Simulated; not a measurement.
## Quasi-harmonic thermodynamics of TiO2 (Anatase, I4_1/amd)

Aim: the lattice, expansion, heat capacity and bulk modulus of TiO2 (Anatase) as it warms.

Program: an electronic-structure code. Level of theory: DFT LDA, scalar-relativistic, plane waves, PAW; PAW set soft_1. Results are calculated unless marked as measured.

## (1) Starting point

The structure is tetragonal, space group I4_1/amd (No. 141). Conventional cell: a = 3.784 Å, b = 3.784 Å, c = 9.515 Å, α = 90.00°, β = 90.00°, γ = 90.00°. Nearest to Ti lie 6 O at 1.93 to 1.98 Å. Nearest to O lie 3 Ti at 1.93 to 1.98 Å. Farther neighbours and most contacts between anions are not listed.

## (2) Probe on a coarse mesh

A cheap single point shows whether the cell is a metal or an insulator and how far it is from rest; that sets the k-mesh and the occupations of what follows.

The input, input.yaml:

```yaml
crystal:
  lattice:
    - [-1.8921, 1.8921, 4.7573]
    - [1.8921, -1.8921, 4.7573]
    - [1.8921, 1.8921, -4.7573]
  atoms:
    - { symbol: Ti, position: [0.0, 0.0, 0.0] }
    - { symbol: Ti, position: [0.75, 0.25, 0.5] }
    - { symbol: O, position: [0.2081, 0.2081, 0.0] }
    - { symbol: O, position: [0.9581, 0.4581, 0.5] }
    - { symbol: O, position: [0.5419, 0.0419, 0.5] }
    - { symbol: O, position: [0.7919, 0.7919, 0.0] }
kpoints:
  mp_grid: { grid: [6, 6, 6] }
hamiltonian:
  xc: lda
  pseudopotentials: { kind: paw, paw: { folder: soft_1 }, xc_functional: pbe }
scf:
  occupations: { method: gaussian, width: 0.1 }
  lower_state_search: "off"
output:
  forces: true
  stress: true
  eigenvalues: true
```

Run with:

```
$ dft run input.yaml --threads 18 --pin off --max-ram 92160MiB --backend cuda --events-out ev --progress --plain --runs-dir out
```

Numbers of over 12 decimals in the logs are rounded to 6 here.

What it wrote:

```text
basis.fft_grid_basis auto: the FFT boxes are laid along the combinations [[1, 0, 1], [0, 1, 1], [0, 0, 1]] of the cell's own vectors, 3.784, 3.784 and 5.458 Å long. The dense box has 27×27×40 points. Along the cell's own vectors, as sized, it would have 40×40×40, 2.19 times as many. Of the 16 symmetry operations that the crystal satisfies within crystal.symmetry.tolerance (time reversal apart; of a slab, those that k [...]
Engine: dft, aarch64-unknown-linux-gnu
Pseudopotentials: kind: paw
Pseudopotential: Ti, paw, valence charge 12, recommended cutoff 420 eV (normal), soft_1/Ti.paw
Pseudopotential: O, paw, valence charge 6, recommended cutoff 420 eV (normal), soft_1/O.paw
Functional definition: SPW92
  exchange = slater_x
  correlation = pw_c
device memory: the entry about to start is reckoned to put 1.2 GiB on a device that reports 182.5 GiB free
GPU FFT provider: cuFFT
GPU libraries: cuBLAS 13.8.1, cuFFT 12.4.0, cuSOLVER 12.3.2
GPU matrix products: emulated (plane waves: as basis.precision tells), large ones in fixed point in workspaces of 1.00 GiB
Crystal: 6 atoms, lattice volume = 68.125 Å³
Basis set: ecut = 420 eV, 1315 PW (Γ), FFT grids on a1+a3, a2+a3, a3
Bands: 30, of which v1, the nominal top of the filled ones, is band 24 counted from 1 (23 counted from 0)
Symmetry: 16 space group operations
Space group: I41/amd (ITA 141), of the structure as read, at distance tolerance 4.1e-5 Å
k-points: 30 of 216
Non-local potential: Ti, projectors of the file, l = 0: 3, l = 1: 2, l = 2: 3, l = 3: 1
Non-local potential: O, projectors of the file, l = 0: 2, l = 1: 2, l = 2: 1
PAW form: soft (Blöchl's): semilocal exchange-correlation on the pseudo side does not see the compensation charge
PAW frozen core: Ti, regenerated for the run's functional, and the local potential with it (the file was generated under x = pbe(κ = 0.804, μ = 0.219515), c = pbe(β = 0.066725))
PAW frozen core: O, regenerated for the run's functional, and the local potential with it (the file was generated under x = pbe(κ = 0.804, μ = 0.219515), c = pbe(β = 0.066725))
PAW one-centre angular grid: Ti, 590 points (default); XC on 64 Gauss nodes
PAW one-centre angular grid: O, 110 points (default); XC on 64 Gauss nodes
Initial density: superposition of atomic densities (chi_scale 0.1, normalization cell, long waves kept (reshape's long-wave potential 0.00 eV rms))
Initial wavefunctions: pseudopotential atomic-orbital guess
GPU buffer pool allocated for 29160 grid points (all kernels)
GPU transforms: local potential and band sums: pruned to the plane-wave sphere, on 25×25×40
Functional: x = slater, c = lda
SCF iter   1: F=—  HF=-7130.929050 eV  |F-HF|=—  |Δ(HF+E_count)|=         —  Δρ=5.26e-2  dr2=2.05e0  ethr=3.10e-3  ⟨swp⟩=5.1  Hψ=3211  notcnv=0
preconditioner: auto → none  [insulator: Δε(μ)=2.148 eV  Ē_g=9.641 eV  σ=0.100 eV  W_gap=1.00  n_scr=14 (ndim 8)  ℏωp=25.4 eV  f_vac=0.000  D(μ)=0.00/eV (n_scr^D=0)  ε∞_Penn≈8.0]
SCF iter   2: F=—  HF=-7130.433817 eV  |F-HF|=—  |Δ(HF+E_count)|=   4.95e-1  Δρ=2.38e-2  dr2=1.99e-1  ethr=3.10e-3  ⟨swp⟩=2.0  Hψ=1653  notcnv=0  defer=60
SCF iter   3: F=—  HF=-7130.441313 eV  |F-HF|=—  |Δ(HF+E_count)|=   7.50e-3  Δρ=6.46e-3  dr2=2.38e-2  ethr=4.14e-4  ⟨swp⟩=3.0  Hψ=1440  notcnv=0  defer=60
SCF iter   4: F=—  HF=-7130.444338 eV  |F-HF|=—  |Δ(HF+E_count)|=   3.02e-3  Δρ=7.26e-4  dr2=2.05e-4  ethr=4.95e-5  ⟨swp⟩=2.0  Hψ=1226  notcnv=0
automatic band count: iteration 4 solves 28 bands in place of 30: the levels show a gap, and the empty bands left out lie too high to hold charge; the band table lists the bands solved (type scf.n_extra_bands for more)
SCF iter   5: F=—  HF=-7130.444161 eV  |F-HF|=—  |Δ(HF+E_count)|=   1.78e-4  Δρ=1.28e-4  dr2=6.79e-6  ethr=4.27e-7  ⟨swp⟩=2.2  Hψ=1322  notcnv=0
SCF iter   6: F=—  HF=-7130.444304 eV  |F-HF|=—  |Δ(HF+E_count)|=   1.43e-4  Δρ=1.69e-5  dr2=9.06e-8  ethr=2.08e-10  ⟨swp⟩=4.8  Hψ=4211  notcnv=0
SCF iter   7: F=-7130.444304 eV  HF=-7130.444304 eV  |F-HF|=1.31e-9  |Δ(HF+E_count)|=   2.17e-8  Δρ=2.03e-6  dr2=1.77e-9  ethr=1.89e-10  ⟨swp⟩=2.9  Hψ=3026  notcnv=0
SCF 1 converged in 7 iterations: F = -7130.444304 eV  dr2 = 1.77e-9
  greatest PAW one-centre occupation: 0.998 electrons in one spin orbital (limit 2), on the Ti atom at site 1 (counted from 0), in its partial waves of l = 0
SCF converged after 7 iterations
Free energy (F): -7130.444304 eV
Harris-Foulkes:  -7130.444304 eV  (|F-HF|=1.31e-9)
Internal energy: -7130.444304 eV  (E = F + TS)
E sigma→0 (E₀):  -7130.444304 eV
Fermi energy:    7.874685 eV
--- Per-component energies (eV) ---
  E_band       = -469.256281
  E_kinetic    = 1226.294000
  E_local      = -3683.516864  (includes V_loc(G=0)·N_el)
  E_nonlocal   = 339.588781
  E_hartree    = 1410.024049
  E_xc         = -512.386067
  E_vxc        = -652.841581  (∫ρ·V_xc dr)
  E_paw        = -2589.295237  (= ΣΔE_a)
  E_vpaw       = -518.833796  (= ΣTr[D̂ρ^β])
  E_aug_tail   = 0.002999  (compensation charges beyond the density's cutoff)
  E_ewald      = -3322.195552
  E_core_change = 1.039587  (= ΣΔE_core)
  E_smearing   = -0.000000  (= −TS)
  E_closure    = -0.000000  (closes the sum)
  Σ components = -7130.444304   (vs F -7130.444304, Δ=0.00e0)
--- Forces (eV/Å), atoms counted from 1 ---
  atom   1  Ti     0.00000000     0.00000000     0.00000000
  atom   2  Ti    -0.00000000     0.00000000    -0.00000000
  atom   3  O      0.00000000    -0.00000000    -0.12229289
  atom   4  O     -0.00000000     0.00000000    -0.12229289
  atom   5  O     -0.00000000    -0.00000000     0.12229289
  atom   6  O      0.00000000     0.00000000     0.12229289
  max |Σ_I F_I| component: 8.94e-19 eV/Å
--- Stress (GPa, compression-positive) ---
       -6.925813      -0.000000       0.000000
       -0.000000      -6.925813      -0.000000
        0.000000      -0.000000      -6.024605
  P = ⅓ Tr σ = -6.6254 GPa (-66.254 kbar)
--- Band table (eV; the first three rows and the last of 30) ---
  k-point 0: bands = [... 20 lower, 6.1135, 6.1173, 6.4046, 6.4046, 8.9032, 9.6713, 10.8179, 10.8179]
  k-point 1: bands = [... 20 lower, 5.5350, 5.7056, 6.2270, 6.6199, 9.7679, 9.8808, 10.0882, 10.5155]
  k-point 2: bands = [... 20 lower, 4.8018, 5.9123, 6.2838, 6.7714, 9.8850, 10.1693, 10.3135, 10.6643]
  k-point 29: bands = [... 20 lower, 5.6062, 5.6062, 6.7584, 6.7584, 9.2733, 9.2733, 10.6001, 10.6001]
```

Wall time 1.4 s (1 × NVIDIA GB200 with 18 threads of Arm Neoverse V2, shared host); peak memory 1.1 GiB.

Numbers from this step:

* pressure: -6.625 GPa
* gap on the k-mesh: 2.064 eV
* volume per atom: 11.35 Å³/atom

Force by atom:

| atom | x (eV/Å) | y (eV/Å) | z (eV/Å) | size |
| --- | --- | --- | --- | --- |
| Ti1 | 0.000 | 0.000 | 0.000 | 0.000 |
| Ti2 | 0.000 | 0.000 | 0.000 | 0.000 |
| O3 | 0.000 | 0.000 | -0.122 | 0.122 |
| O4 | 0.000 | 0.000 | -0.122 | 0.122 |
| O5 | 0.000 | 0.000 | 0.122 | 0.122 |
| O6 | 0.000 | 0.000 | 0.122 | 0.122 |

The start is under -6.6 GPa at this level and looks like an insulator or semiconductor on this mesh.

## (3) Finding the static equilibrium

Phonons are second derivatives about a minimum, so cell and atoms are relaxed first, inside the symmetry of the start.

input.yaml: that of step 2 with these lines changed.

```diff
@@ -13,3 +13,3 @@
 kpoints:
-  mp_grid: { grid: [6, 6, 6] }
+  mp_grid: { grid: [10, 10, 10] }
 hamiltonian:
@@ -18,3 +18,3 @@
 scf:
-  occupations: { method: gaussian, width: 0.1 }
+  occupations: { method: gaussian, width: 0.02 }
   lower_state_search: "off"
@@ -24 +24,6 @@
   eigenvalues: true
+relax:
+  adjacent_minimum: "off"
+  f_tol: 0.005
+  max_steps: 80
+  cell: { stress_tol: 0.05 }
```

What it wrote:

```text
[...]
Crystal: 6 atoms, lattice volume = 68.125 Å³
Basis set: ecut = 420 eV, 1315 PW (Γ), FFT grids on a1+a3, a2+a3, a3
Bands: 30, of which v1, the nominal top of the filled ones, is band 24 counted from 1 (23 counted from 0)
Symmetry: 16 space group operations
[...]
k-points: 102 of 1000
[...]
SCF iter   1: F=—  HF=-7130.928972 eV  |F-HF|=—  |Δ(HF+E_count)|=         —  Δρ=5.26e-2  dr2=2.04e0  ethr=3.10e-3  ⟨swp⟩=6.0  Hψ=11134  notcnv=0
[...]
SCF iter   2: F=—  HF=-7130.433584 eV  |F-HF|=—  |Δ(HF+E_count)|=   4.95e-1  Δρ=2.38e-2  dr2=1.99e-1  ethr=3.10e-3  ⟨swp⟩=2.0  Hψ=5624  notcnv=0  defer=204
[...]
SCF iter   7: F=-7130.444143 eV  HF=-7130.444143 eV  |F-HF|=1.25e-9  |Δ(HF+E_count)|=   2.04e-8  Δρ=2.18e-6  dr2=1.84e-9  ethr=1.61e-10  ⟨swp⟩=2.7  Hψ=10081  notcnv=0
SCF 1 converged in 7 iterations: F = -7130.444143 eV  dr2 = 1.84e-9
[...]
relax step   1: F+E_penalty+E_count = -7130.44414311 eV  Δ(F+E_penalty+E_count) = +0.000e0 eV  max|allowed force component| = 1.215e-1 eV/Å  Δτ_max = 0.0000 Å  P = -6.626 GPa  Ω = 68.125 Å³  (7 SCF iters, dr2 threshold 1.00e-7 eV, accepted)
[...]
Crystal: 6 atoms, lattice volume = 66.721 Å³
Basis set: ecut = 420 eV, 1283 PW (Γ), FFT grids on a1+a3, a2+a3, a3
[...]
iter 1 solved again at ethr=1.86e-5 eV; its pass at ethr=3.10e-3 eV (dr2=8.94e-3 eV) is discarded
SCF iter   1: F=—  HF=-7130.489653 eV  |F-HF|=—  |Δ(HF+E_count)|=         —  Δρ=4.11e-3  dr2=9.35e-3  ethr=1.86e-5  ⟨swp⟩=1.1  Hψ=17338  notcnv=0
[...]
SCF 2 converged in 6 iterations: F = -7130.487230 eV  dr2 = 3.68e-9
[...]
SCF 3 converged in 5 iterations: F = -7130.493256 eV  dr2 = 1.38e-7
[...]
relax step   5: F+E_penalty+E_count = -7130.49322383 eV  Δ(F+E_penalty+E_count) = +3.760e-5 eV  max|allowed force component| = 7.397e-3 eV/Å  Δτ_max = 0.0012 Å  P = -0.012 GPa  Ω = 66.180 Å³  energy of the carried Pulay correction = +7.019e-3 eV  (5 SCF iters, dr2 threshold 3.46e-8 eV, accepted)
[...]
relax step   6: F+E_penalty+E_count = -7130.49319048 eV  Δ(F+E_penalty+E_count) = +3.334e-5 eV  max|allowed force component| = 2.284e-4 eV/Å  Δτ_max = 0.0011 Å  P = -0.001 GPa  Ω = 66.193 Å³  energy of the carried Pulay correction = +6.971e-3 eV  (5 SCF iters, dr2 threshold 3.42e-9 eV, accepted)
[...]
relax step   7: F+E_penalty+E_count = -7130.48733332 eV  Δ(F+E_penalty+E_count) = +5.857e-3 eV  max|allowed force component| = 7.277e-4 eV/Å  Δτ_max = 0.0000 Å  P = -0.166 GPa  Ω = 66.193 Å³  stress off target by 1.82e-1 GPa  SCF on the basis re-selected at this cell (its energy is not comparable with the rows above)  (6 SCF iters)
[...]
relax step   8: F+E_penalty+E_count = -7130.48752784 eV  Δ(F+E_penalty+E_count) = -1.945e-4 eV  max|allowed force component| = 8.733e-6 eV/Å  Δτ_max = 0.0001 Å  P = -0.002 GPa  Ω = 66.146 Å³  energy of the carried Pulay correction = +1.692e-4 eV  (4 SCF iters, dr2 threshold 8.29e-8 eV, accepted)
[...]
SCF 9 converged in 5 iterations: F = -7130.487329 eV  dr2 = 2.55e-11
relax step   9: F+E_penalty+E_count = -7130.48732946 eV  Δ(F+E_penalty+E_count) = +1.984e-4 eV  max|allowed force component| = 1.635e-5 eV/Å  Δτ_max = 0.0000 Å  P = -0.005 GPa  Ω = 66.146 Å³  stress off target by 4.98e-3 GPa  SCF on the basis re-selected at this cell (its energy is not comparable with the rows above)  (5 SCF iters)
basis re-selected at this cell: Δ(F+E_penalty+E_count) = +1.984e-4 eV, ΔP = -0.002 GPa vs the last step (what re-selecting the basis moved, of the pressure what is left beyond the Pulay correction that the steps carried, after the strain that the cell walked since its last selection, with what the two solves' SCF thresholds leave and, on support functions, any second-order correction that the steps lacked; it is no measure of the basis error at this ecutwfc). The dense FFT grid was sized anew with the basis: this SCF ran on 25×25×40 points, the steps before it on 27×27×40, so part of this shift can come from that change (see relax.cell in the input reference). [rest of the remark cut]
SCF converged after 5 iterations
Free energy (F): -7130.487329 eV
[...]
Internal energy: -7130.487329 eV  (E = F + TS)
E sigma→0 (E₀):  -7130.487329 eV
Fermi energy:    8.316622 eV
[...]
--- Forces (eV/Å), atoms counted from 1 ---
  atom   1  Ti    -0.00000000     0.00000000    -0.00000000
  atom   2  Ti     0.00000000     0.00000000     0.00000000
  atom   3  O      0.00000000     0.00000000    -0.00001635
  atom   4  O     -0.00000000    -0.00000000    -0.00001635
  atom   5  O     -0.00000000    -0.00000000     0.00001635
  atom   6  O      0.00000000    -0.00000000     0.00001635
  max |Σ_I F_I| component: 5.64e-18 eV/Å
--- Stress (GPa, compression-positive) ---
       -0.004981      -0.000000       0.000000
       -0.000000      -0.004981      -0.000000
        0.000000      -0.000000      -0.004079
  P = ⅓ Tr σ = -0.0047 GPa (-0.047 kbar)
--- Band table (eV; the first three rows and the last of 102) ---
  k-point 0: bands = [... 20 lower, 6.5146, 6.5146, 6.7726, 6.7726, 9.3695, 10.1675, 11.3961, 11.3961, ... 2 higher]
  k-point 1: bands = [... 20 lower, 6.2706, 6.3061, 6.5145, 6.9167, 9.8367, 10.2319, 10.9711, 11.2146, ... 2 higher]
  k-point 2: bands = [... 20 lower, 5.6956, 6.0945, 6.6597, 7.0187, 10.2734, 10.5245, 10.6776, 11.0128, ... 2 higher]
  k-point 101: bands = [... 20 lower, 5.9904, 5.9904, 7.1651, 7.1651, 9.7533, 9.7533, 11.1586, 11.1586, ... 2 higher]
--- Relaxed structure (7 steps of the walk, 7 accepted, 2 SCFs on fresh bases) ---
  F+E_penalty+E_count = -7130.48732946 eV   max|allowed force component| = 1.635e-5 eV/Å   (the final SCF, on the basis selected at the relaxed cell)
  cell:  # Å, volume = 66.1458 Å³
    - [-1.869927, 1.869927, 4.729253]
    - [1.869927, -1.869927, 4.729253]
    - [1.869927, 1.869927, -4.729253]
  atoms:
    - { symbol: Ti, position: [0, 0, 0] }
    - { symbol: Ti, position: [0.750000, 0.250000, 0.500000] }
    - { symbol: O, position: [0.207944, 0.207944, 0] }
    - { symbol: O, position: [0.957944, 0.457944, 0.500000] }
    - { symbol: O, position: [0.542056, 0.042056, 0.500000] }
    - { symbol: O, position: [0.792056, 0.792056, 0] }
```

Elapsed: 6.1 s, on 1 × NVIDIA GB200 with 18 threads; peak memory 1.1 GiB; 23 s of CPU time.

Step by step:

| step | energy less that of the first step (eV) | largest force component (eV/Å) | pressure (GPa) | volume (Å³) |
| --- | --- | --- | --- | --- |
| 1 | 0.0000 | 0.1215 | -6.63 | 68.13 |
| 2 | -0.0431 | 0.0201 | -2.01 | 66.72 |
| 3 | -0.0491 | 0.0089 | 0.11 | 66.13 |
| 4 | -0.0491 | 0.0049 | 0.02 | 66.15 |
| 5 | -0.0491 | 0.0074 | -0.01 | 66.18 |
| 6 | -0.0490 | 0.0002 | 0.00 | 66.19 |
| 7 | -0.0432 | 0.0007 | -0.17 | 66.19 |
| 8 | -0.0434 | 0.0000 | 0.00 | 66.15 |
| 9* | -0.0432 | 0.0000 | 0.00 | 66.15 |

Relaxation steps marked * repeat the geometry before them on a plane-wave basis chosen anew for their cell, so energy and pressure can jump there. The log counts 2 steps on a newly chosen plane-wave basis, not all of them marked here; energy and pressure can jump at such steps.

Forces are held to the 16 operations that the run works with; a distortion that breaks them can't arise in this run.

| conventional cell, symmetrised | before | after | change |
| --- | --- | --- | --- |
| a (Å) | 3.784 | 3.740 | -1.2 % |
| b (Å) | 3.784 | 3.740 | -1.2 % |
| c (Å) | 9.515 | 9.459 | -0.6 % |
| volume (Å³/atom) | 11.35 | 11.02 | -2.9 % |

This step gave:

| Property | Result |
| --- | --- |
| pressure | -0.004680 GPa |
| gap on the k-mesh | 2.106 eV |
| volume per atom | 11.02 Å³/atom |

The relaxation ends with a largest force component of 1.6e-5 eV/Å and a pressure of 0.00 GPa.

## (4) Tight relaxation

The relaxation is repeated with tighter thresholds on force and stress, since phonons are sensitive to what is left; a change of mesh or smearing in the input moves the cell too.

The input, input.yaml:

```yaml
crystal:
  lattice:
    - [-1.8699272698, 1.8699272698, 4.7292532693]
    - [1.8699272698, -1.8699272698, 4.7292532693]
    - [1.8699272698, 1.8699272698, -4.7292532693]
  atoms:
    - { symbol: Ti, position: [0.0, 0.0, 0.0] }
    - { symbol: Ti, position: [0.75, 0.25, 0.5] }
    - { symbol: O, position: [0.2079444596, 0.2079444596, 0.0] }
    - { symbol: O, position: [0.9579444596, 0.4579444596, 0.5] }
    - { symbol: O, position: [0.5420555404, 0.0420555404, 0.5] }
    - { symbol: O, position: [0.7920555404, 0.7920555404, 0.0] }
kpoints:
  mp_grid: { grid: [12, 12, 12] }
hamiltonian:
  xc: lda
  pseudopotentials: { kind: paw, paw: { folder: soft_1 }, xc_functional: pbe }
scf:
  occupations: { method: fixed }
  lower_state_search: "off"
output:
  forces: true
  stress: true
  eigenvalues: true
relax:
  adjacent_minimum: "off"
  f_tol: 0.001
  max_steps: 60
  cell: { stress_tol: 0.01 }
```

What it wrote:

```text
[...]
GPU FFT provider: cuFFT
GPU libraries: cuBLAS 13.8.1, cuFFT 12.4.0, cuSOLVER 12.3.2
[...]
Crystal: 6 atoms, lattice volume = 66.146 Å³
Basis set: ecut = 420 eV, 1283 PW (Γ), FFT grids on a1+a3, a2+a3, a3
Bands: 30, of which v1, the nominal top of the filled ones, is band 24 counted from 1 (23 counted from 0)
Symmetry: 16 space group operations
[...]
- [-1.8699272698, 1.8699272698, 4.7292532693]
    - [1.8699272698, -1.8699272698, 4.7292532693]
    - [1.8699272698, 1.8699272698, -4.7292532693]
  atoms:
    - { symbol: Ti, position: [0.0, 0.0, 0.0] }
    - { symbol: Ti, position: [0.750000, 0.250000, 0.500000] }
    - { symbol: O, position: [0.207944, 0.207944, 0.0] }
    - { symbol: O, position: [0.957944, 0.457944, 0.5] }
    - { symbol: O, position: [0.542056, 0.042056, 0.5] }
    - { symbol: O, position: [0.792056, 0.792056, 0.0] }
[key lines of the parts left out:]
SCF converged after 5 iterations
Free energy (F): -7130.487310 eV
Fermi energy:    7.275737 eV
P = ⅓ Tr σ = -0.0045 GPa (-0.045 kbar)
```

Wall time 2.5 s (1 × NVIDIA GB200 with 18 threads); peak memory 1.1 GiB; 8.2 s of CPU time.

Little changed from the start: no atom moved by 0.005 Å and no cell edge by 0.1 %.

This step gave:

```
pressure          : -0.004519 GPa
gap on the k-mesh : 2.094 eV
```

The residual pressure is -0.0045 GPa, small enough for phonons.

(Part 1 of 2 ends here.)

[Logs are printed without paths, hosts, clocks, repeated set-up lines and the standing remarks that a program may print on its own settings, such as how far it seeks lower states.]

[Hosts, paths, dates, database ids (printed as entryN), source tags and the programs' standing remarks are cut or masked in the printed files.]

[A step with changed settings may run another functional than the one named; its input shows which.]
